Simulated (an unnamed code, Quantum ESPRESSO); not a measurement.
# puckered GeSe, 1 layer against a metal electrode: the electrode's level over the Fermi level at a withheld member of a series

How the rows were computed: Quantum ESPRESSO 7.5, PBE, GBRV ultrasoft. The slab is relaxed neutral under PBE-D3(BJ), then held. ESM with bc3: vacuum below and a metal electrode about 6 Å above the top atoms. Fermi-Dirac smearing of 0.004 Ry and a dense mesh. Charges are set per cell from the starting area. The series steps the charge of the slab (positive: electrons removed).

```
charge of the slab  electrode's level over the Fermi level (eV)
     1 ×10¹³ e/cm²                                        5.385
     2 ×10¹³ e/cm²                                        6.327
     3 ×10¹³ e/cm²                                        7.255
   4.5 ×10¹³ e/cm²                                        8.650
     6 ×10¹³ e/cm²                                       10.046
     7 ×10¹³ e/cm²                                       10.973
```

One more run was made and is withheld. What is the electrode's level over the Fermi level at 8 ×10¹³ e/cm²?

**Worked estimate.** The rows at 6 ×10¹³ e/cm² and 7 ×10¹³ e/cm² give a slope of (10.973 − (10.046))/(7 − (6)) = 0.927, so a straight line gives 11.900 eV. A parabola through these and the row at 4.5 ×10¹³ e/cm² gives 11.897 eV.

**Check.** 11.898 eV. The line misses by +0.002 and the parabola by −0.001 eV. Both misses are under 5 % of the step from the nearer row.

**Limits.** Vacuum fills the gap; ions don't answer the charge; added electrons can spill towards the electrode at the most negative charges. Members without a usable value, or on the other side of zero field or charge, are not listed.

Measured cost of this study's runs, whether or not they are used above (Quantum ESPRESSO's pw.x, SCF, PBE, GeSe, 4 atoms, k-mesh 16×18×1, cutoff 40 Ry): 10 runs, 1.9 to 2.4 min each, on 4 MPI ranks of AMD EPYC 9R14 (Zen 4), shared host.

[Logs are printed without paths, hosts, clocks, repeated set-up lines and the standing remarks that a program may print on its own settings, such as how far it seeks lower states.]
